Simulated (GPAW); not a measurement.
# Work function of 1T-VSSe monolayer at several levels, part 2 of 2

Aim: the work function of both faces of 1T-VSSe monolayer, and its spread over functionals and bases.

GPAW 26.7.0; GPAW, PAW setups; layer in a repeated cell with vacuum, relaxation of atoms and in-plane cell (the session's first sound run).

So far, upper work function (eV): step 3 (plane waves, PBE) 5.46; step 4 (revPBE) 5.36; step 5 (GPAW, PAW setups) 5.69.

### Step 6. Self-consistent run: xc = "vdW-DF2"

The same geometry under vdW-DF2, to see how far the functional moves the levels against the vacuum (the van der Waals functionals take revPBE setups).

The input, run.py:

```python
import json
import numpy as np
from ase import Atoms
from gpaw import GPAW, PW

slab = Atoms(
    ['Se', 'V', 'S'],
    positions=[
        [1.64212, 0.94807, 7.00000],
        [-0.00000, 0.00000, 8.64217],
        [-0.00000, 1.89616, 10.03632]],
    cell=[[3.28424, -0.0, 0.0], [-1.64212, 2.84423, 0.0], [0.0, 0.0, 17.0363]],
    pbc=[True, True, False],
    magmoms=[0.0, 1.0, 0.0])

slab.calc = GPAW(mode=PW(400), xc='vdW-DF2', kpts={'size': (12, 12, 1), 'gamma': True},
                 occupations={'name': 'fermi-dirac', 'width': 0.05}, nbands='160%',
                 convergence={'density': 1e-05}, maxiter=200,
                 poissonsolver={'dipolelayer': 'xy'},
                 symmetry={'tolerance': 1e-3}, txt='slab.txt')
result = {}
energy = slab.get_potential_energy()
fermi = slab.calc.get_fermi_level()
v = slab.calc.get_electrostatic_potential().mean((0, 1)) - fermi
n = slab.calc.get_pseudo_density().mean((0, 1))
L = slab.cell[2, 2]
z = np.arange(len(v)) * L / len(v)
low, high = slab.positions[:, 2].min(), slab.positions[:, 2].max()
below, above = np.interp([low - 4.8, high + 4.8], z, v)
slopes = [np.interp(x, z, np.gradient(v, z)) for x in (low - 4.8, high + 4.8)]
eps = np.array([[slab.calc.get_eigenvalues(k, s) for k in range(len(slab.calc.get_ibz_k_points()))]
                for s in range(slab.calc.get_number_of_spins())]) - fermi
top, bottom = eps[eps < 0].max(), eps[eps > 0].min()
dipole = slab.get_dipole_moment()[2]
print(f'energy {energy:.4f} eV, Fermi level {fermi:.4f} eV, dipole {dipole:.5f} e A')
print(f'potential 4.8 A off the faces, from the Fermi level: lower {below:.4f} eV, upper {above:.4f} eV')
print(f'slope of the potential there: lower {slopes[0]:.5f}, upper {slopes[1]:.5f} eV/A')
print(f'nearest levels on the mesh: {top:.4f} and {bottom:.4f} eV')
print('magnetic moment', round(slab.get_magnetic_moment(), 3))
result.update(energy=energy, fermi=fermi, dipole=dipole, below=below, above=above, slopes=slopes, edges=[top, bottom],
              z=z.tolist(), v=v.tolist(), n=n.tolist(), positions=slab.positions.tolist(),
              forces=slab.get_forces(apply_constraint=False).tolist(), moments=slab.get_magnetic_moments().tolist())
json.dump(result, open('result.json', 'w'))
```

Run with:

```sh
$ OMP_NUM_THREADS=1 OPENBLAS_NUM_THREADS=1 python run.py
```

It took 99 s on 1 thread of Intel Xeon Platinum 8259CL at 2.50GHz (Skylake/Cascade Lake), shared host; peak memory 0.35 GiB.

Numbers from this step:

```yaml
dipole_along_the_normal: -0.02592 e·Å
levels_nearest_the_fermi_level_on_the_mesh: -0.1125, 0.03421 eV from the Fermi level
upper_work_function: 5.816 eV
lower_work_function: 5.312 eV
site_moments: -0.04490, 0.7257, -0.01534 μB
sum_of_the_site_moments: 0.6654 μB
```

Table of electrostatic potential energy of an electron (without an applied field's), less the Fermi level, planar mean by z:

z (Å), electrostatic potential energy of an electron (without an applied field's), less the Fermi level, planar mean (eV) and a bar from the least value:
```
      0.0        5.6 ##############################
      0.5        5.3 #############################
      1.0        5.3 #############################
      1.5        5.3 #############################
      2.0        5.3 #############################
      2.5        5.3 #############################
      3.0        5.3 #############################
      3.5        5.3 #############################
      4.0        5.3 #############################
      4.5        5.3 #############################
      5.0        5.1 #############################
      5.5        4.6 #############################
      6.0        2.3 ##########################
      6.5       -6.4 ################
      7.0      -20.7 
      7.5       -8.4 ##############
      8.0       -5.2 ##################
      8.5      -13.2 #########
      9.0       -9.9 ############
      9.5       -7.0 ################
     10.0      -17.4 ####
     10.5       -4.7 ##################
     11.0        3.4 ###########################
     11.5        5.3 #############################
     12.0        5.7 ##############################
     12.5        5.8 ##############################
     13.0        5.8 ##############################
     13.5        5.8 ##############################
     14.0        5.8 ##############################
     14.5        5.8 ##############################
     15.0        5.8 ##############################
     15.5        5.8 ##############################
     16.0        5.8 ##############################
     16.5        5.8 ##############################
```

The upper face's work function is 5.816 eV, against 5.464 eV in the first plane-wave PBE run at this geometry.

### Step 7. Self-consistent run: xc = "LDA"

The same geometry under LDA, to see how far the functional moves the levels against the vacuum.

Edit run.py of step 6 so:

```diff
@@ -15,3 +15,3 @@
 
-slab.calc = GPAW(mode=PW(400), xc='vdW-DF2', kpts={'size': (12, 12, 1), 'gamma': True},
+slab.calc = GPAW(mode=PW(400), xc='LDA', kpts={'size': (12, 12, 1), 'gamma': True},
                  occupations={'name': 'fermi-dirac', 'width': 0.05}, nbands='160%',
```

It took 97 s on 1 thread; peak memory 0.22 GiB.

Numbers from this step:

```yaml
dipole_along_the_normal: -0.02347 e·Å
levels_nearest_the_fermi_level_on_the_mesh: -0.01096, 0.06230 eV from the Fermi level
upper_work_function: 5.720 eV
lower_work_function: 5.264 eV
sum_of_the_site_moments: 0 μB
```

The upper face's work function is 5.720 eV, against 5.464 eV in the first plane-wave PBE run at this geometry.

### Step 8. Self-consistent run: xc = "RPBE"

The same geometry under RPBE, to see how far the functional moves the levels against the vacuum.

Edit run.py of step 7 so:

```diff
@@ -15,3 +15,3 @@
 
-slab.calc = GPAW(mode=PW(400), xc='LDA', kpts={'size': (12, 12, 1), 'gamma': True},
+slab.calc = GPAW(mode=PW(400), xc='RPBE', kpts={'size': (12, 12, 1), 'gamma': True},
                  occupations={'name': 'fermi-dirac', 'width': 0.05}, nbands='160%',
```

It took 75 s on 1 thread; peak memory 0.23 GiB.

This step gave:

```yaml
dipole_along_the_normal: -0.02593 e·Å
levels_nearest_the_fermi_level_on_the_mesh: -0.1350, 0.01544 eV from the Fermi level
upper_work_function: 5.359 eV
lower_work_function: 4.855 eV
site_moments: -0.05605, 0.7668, -0.02464 μB
sum_of_the_site_moments: 0.6861 μB
```

The upper face's work function is 5.359 eV, against 5.464 eV in the first plane-wave PBE run at this geometry.

### Step 9. Real-space grid: mode = "fd"

A real-space grid is a second complete basis, so it checks the plane-wave result.

Edit run.py of step 8 so:

```diff
@@ -3,3 +3,3 @@
 from ase import Atoms
-from gpaw import GPAW, PW
+from gpaw import GPAW
 
@@ -15,3 +15,3 @@
 
-slab.calc = GPAW(mode=PW(400), xc='RPBE', kpts={'size': (12, 12, 1), 'gamma': True},
+slab.calc = GPAW(mode='fd', h=0.18, xc='PBE', kpts={'size': (12, 12, 1), 'gamma': True},
                  occupations={'name': 'fermi-dirac', 'width': 0.05}, nbands='160%',
```

It took 6 min on 1 thread; peak memory 0.57 GiB.

Numbers from this step:

| Item | Value |
| --- | --- |
| dipole along the normal | -0.02520 e·Å |
| levels nearest the Fermi level on the mesh | -0.1103, 0.03574 eV from the Fermi level |
| upper work function | 5.463 eV |
| lower work function | 4.974 eV |
| site moments | -0.04692, 0.7068, -0.01719 μB |
| sum of the site moments | 0.6427 μB |

The electrostatic potential energy of an electron (without an applied field's), less the Fermi level, planar mean by z:

z (Å), electrostatic potential energy of an electron (without an applied field's), less the Fermi level, planar mean (eV) and a bar from the least value:
```
      0.0        5.2 ##############################
      0.5        5.0 #############################
      1.0        5.0 #############################
      1.5        5.0 #############################
      2.0        5.0 #############################
      2.5        5.0 #############################
      3.0        5.0 #############################
      3.5        5.0 #############################
      4.0        5.0 #############################
      4.5        4.9 #############################
      5.0        4.8 #############################
      5.5        4.4 #############################
      6.0        2.2 ##########################
      6.5       -6.5 ################
      7.0      -20.8 
      7.5       -8.2 ##############
      8.0       -5.0 ##################
      8.5      -13.0 #########
      9.0       -9.8 #############
      9.5       -6.9 ################
     10.0      -17.4 ####
     10.5       -4.8 ##################
     11.0        3.2 ###########################
     11.5        5.0 #############################
     12.0        5.4 ##############################
     12.5        5.4 ##############################
     13.0        5.5 ##############################
     13.5        5.5 ##############################
     14.0        5.5 ##############################
     14.5        5.5 ##############################
     15.0        5.5 ##############################
     15.5        5.5 ##############################
     16.0        5.5 ##############################
     16.5        5.5 ##############################
```

The upper face's work function is 5.463 eV, against 5.464 eV in the first plane-wave PBE run at this geometry.

### Step 10. Atomic orbitals: mode = "lcao"

Atom-centred orbitals end a few angstrom from the surface, which tests how much the density's tail matters.

Edit run.py of step 9 so:

```diff
@@ -15,4 +15,4 @@
 
-slab.calc = GPAW(mode='fd', h=0.18, xc='PBE', kpts={'size': (12, 12, 1), 'gamma': True},
-                 occupations={'name': 'fermi-dirac', 'width': 0.05}, nbands='160%',
+slab.calc = GPAW(mode='lcao', basis='dzp', h=0.18, xc='PBE', kpts={'size': (12, 12, 1), 'gamma': True},
+                 occupations={'name': 'fermi-dirac', 'width': 0.05}, nbands='120%',
                  convergence={'density': 1e-05}, maxiter=200,
```

Elapsed: 9.1 min, on 1 thread; peak memory 0.27 GiB.

This step gave:

```yaml
dipole_along_the_normal: -0.02727 e·Å
levels_nearest_the_fermi_level_on_the_mesh: -0.07423, 0.03872 eV from the Fermi level
upper_work_function: 5.412 eV
lower_work_function: 4.884 eV
site_moments: -0.04843, 0.7240, -0.01892 μB
sum_of_the_site_moments: 0.6567 μB
```

Table of electrostatic potential energy of an electron (without an applied field's), less the Fermi level, planar mean by z:

```
z (Å)  electrostatic potential energy of an electron (without an applied field's), less the Fermi level, planar mean (eV)
  0.0                                                                                                                5.15
  0.5                                                                                                                4.88
  1.0                                                                                                                4.88
  1.5                                                                                                                4.88
  2.0                                                                                                                4.88
  2.5                                                                                                                4.88
  3.0                                                                                                                4.88
  3.5                                                                                                                4.88
  4.0                                                                                                                4.88
  4.5                                                                                                                4.88
  5.0                                                                                                                4.81
  5.5                                                                                                                4.38
  6.0                                                                                                                2.23
  6.5                                                                                                               -6.52
  7.0                                                                                                               -20.9
  7.5                                                                                                               -8.35
  8.0                                                                                                               -5.18
  8.5                                                                                                               -13.1
  9.0                                                                                                               -9.89
  9.5                                                                                                               -7.05
 10.0                                                                                                               -17.5
 10.5                                                                                                               -4.85
 11.0                                                                                                                3.18
 11.5                                                                                                                5.00
 12.0                                                                                                                5.35
 12.5                                                                                                                5.40
 13.0                                                                                                                5.41
 13.5                                                                                                                5.41
 14.0                                                                                                                5.41
 14.5                                                                                                                5.41
 15.0                                                                                                                5.41
 15.5                                                                                                                5.41
 16.0                                                                                                                5.41
 16.5                                                                                                                5.41
```

The upper face's work function is 5.412 eV, against 5.464 eV in the first plane-wave PBE run at this geometry.

### Step 11. The ladder

Times are for 1 thread of Intel Xeon Platinum 8259CL at 2.50GHz (Skylake/Cascade Lake), shared host. The runs compared:

```
no.         run  upper work function (eV)  lower work function (eV)     time  memory (GiB)
  1          pw                     5.464                     4.974     73 s          0.23
  2      revPBE                     5.359                     4.860     81 s          0.23
  3  optPBE vdW                     5.690                     5.197  1.7 min          0.35
  4     vdW DF2                     5.816                     5.312     99 s          0.35
  5         LDA                     5.720                     5.264     97 s          0.22
  6        RPBE                     5.359                     4.855     75 s          0.23
  7          fd                     5.463                     4.974    6 min          0.57
  8        lcao                     5.412                     4.884  9.1 min          0.27
```

### Step 12. Side by side

Results and costs are gathered.

This step: comparison of work functions, dipole and cost (GPAW 26.7.0).

Ladder, by row:

```
      step  code  work function, upper (eV)  work function, lower (eV)  dipole (e Å)  wall time (s)  peak memory (GiB)  threads
        pw  GPAW                      5.464                      4.974       -0.0252          72.83               0.23        1
    revPBE  GPAW                      5.359                       4.86      -0.02569           80.6               0.23        1
optPBE-vdW  GPAW                       5.69                      5.197      -0.02539          103.6               0.35        1
   vdW-DF2  GPAW                      5.816                      5.312      -0.02592          98.55               0.35        1
       LDA  GPAW                       5.72                      5.264      -0.02347          96.54               0.22        1
      RPBE  GPAW                      5.359                      4.855      -0.02593          75.04               0.23        1
        fd  GPAW                      5.463                      4.974       -0.0252          361.6               0.57        1
      lcao  GPAW                      5.412                      4.884      -0.02727          546.9               0.27        1
```

### Step 13. A changed run

One more run, with changed settings.

This step: GPAW, PAW setups; slab in vacuum (GPAW 26.7.0).

Edit run.py of step 10 so:

```diff
@@ -3,3 +3,4 @@
 from ase import Atoms
-from gpaw import GPAW
+from gpaw import GPAW, PW
+from gpaw.external import ConstantElectricField
 
@@ -12,9 +13,9 @@
     cell=[[3.28424, -0.0, 0.0], [-1.64212, 2.84423, 0.0], [0.0, 0.0, 17.0363]],
-    pbc=[True, True, False],
+    pbc=[True, True, True],
     magmoms=[0.0, 1.0, 0.0])
 
-slab.calc = GPAW(mode='lcao', basis='dzp', h=0.18, xc='PBE', kpts={'size': (12, 12, 1), 'gamma': True},
-                 occupations={'name': 'fermi-dirac', 'width': 0.05}, nbands='120%',
-                 convergence={'density': 1e-05}, maxiter=200,
-                 poissonsolver={'dipolelayer': 'xy'},
+slab.calc = GPAW(mode=PW(400), xc='PBE', kpts={'size': (12, 12, 1), 'gamma': True},
+                 occupations={'name': 'fermi-dirac', 'width': 0.05}, nbands='160%',
+                 convergence={'density': 1e-05}, maxiter=75,
+                 external=ConstantElectricField(0.1, [0, 0, 1]),
                  symmetry={'tolerance': 1e-3}, txt='slab.txt')
```

Elapsed: 5.1 min, on 1 thread; peak memory 0.38 GiB.

The run finished. A setting was moved off its sound value on purpose, so it serves as a test and not as the result.

The fault put into the input: a field without a dipole layer in a repeating cell (field = 0.1, dipole = false and pbc_z = true).

Side by side:

```
                    quantity  this run  sound run  difference
sum of the site moments (μB)   0.64199    0.64073     0.00126
```

### Step 14. Results

| Item | Value |
| --- | --- |
| work function, upper and lower face | 5.464 and 4.974 eV |
| dipole along the normal | -0.0252 e Å |

With plane waves and PBE the work function is 5.46 eV on the upper face and 4.97 eV on the lower. The two faces differ by 0.49 eV, the step that the slab's dipole makes (e p/(ε0 A) gives 0.49 eV), so the dipole layer is needed. Over the sound runs of the table the upper face's work function spans 5.359 (RPBE) to 5.816 eV (vdW-DF2). The relaxation of atoms and cell ran in a fully periodic cell without the dipole layer, so the atoms of this polar layer felt a small spurious field. One magnetic start was tried; another order may lie lower. The layer's cell and atoms come from the relaxation; spin-orbit coupling and temperature are left out.

[Logs are printed without paths, hosts, clocks, repeated set-up lines and the standing remarks that a program may print on its own settings, such as how far it seeks lower states.]

[Hosts, paths, dates, database ids (printed as entryN), source tags and the programs' standing remarks are cut or masked in the printed files.]
